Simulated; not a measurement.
Entries from a set of simulations; values are calculated unless marked as measured.

**Li2AsPN4 (built on the sites of a database entry of LiPN2): relaxing the cell for a phonon run**

Symmetry: I-4, No. 82, tetragonal system. Conventional cell: a = 4.624 Å, b = 4.624 Å, c = 7.519 Å, α = 90.00°, β = 90.00°, γ = 90.00°. Li has 4 N at 2.07 Å nearest. Li has 4 N at 2.10 Å nearest. Nearest to As lie 4 N at 1.79 Å. Nearest to P lie 4 N at 1.65 Å. Nearest to N lie 1 P at 1.65 Å and 1 As at 1.79 Å and 2 Li at 2.07 to 2.10 Å. Farther neighbours and most contacts between anions are not listed.

* method: DFT PBEsol, scalar-relativistic, plane waves, norm-conserving pseudopotentials
* program: unnamed code
* settings of one run: cutoff 1142.88 eV, 8×8×8 k-mesh, fixed occupations
* cost: 4 runs, 49 s in all on 8 threads of AMD EPYC 7R43, shared host (the runs of this entry)
* notes: The structure was built from a prototype and need not be the compound’s stable phase. The starting cell was built on a prototype and not taken from a measurement, so the phase need not exist.
* space group after relaxation (within 0.01 Å): I-4
* lattice constant a: 4.624 Å
* lattice constant b: 4.624 Å
* lattice constant c: 7.519 Å
* volume per atom: 10.0 Å³
* gap on the k-mesh: 3.70 eV

The largest force component left is 0.95 meV/Å and the pressure is -0.005 GPa, within the tolerances set. The cell now holds 10.05 Å³/atom. The relaxation keeps the symmetry of its start, so it says nothing on stability against lower symmetry.

[Hosts, paths, dates, database ids (printed as entryN), source tags and the programs' standing remarks are cut or masked in the printed files.]
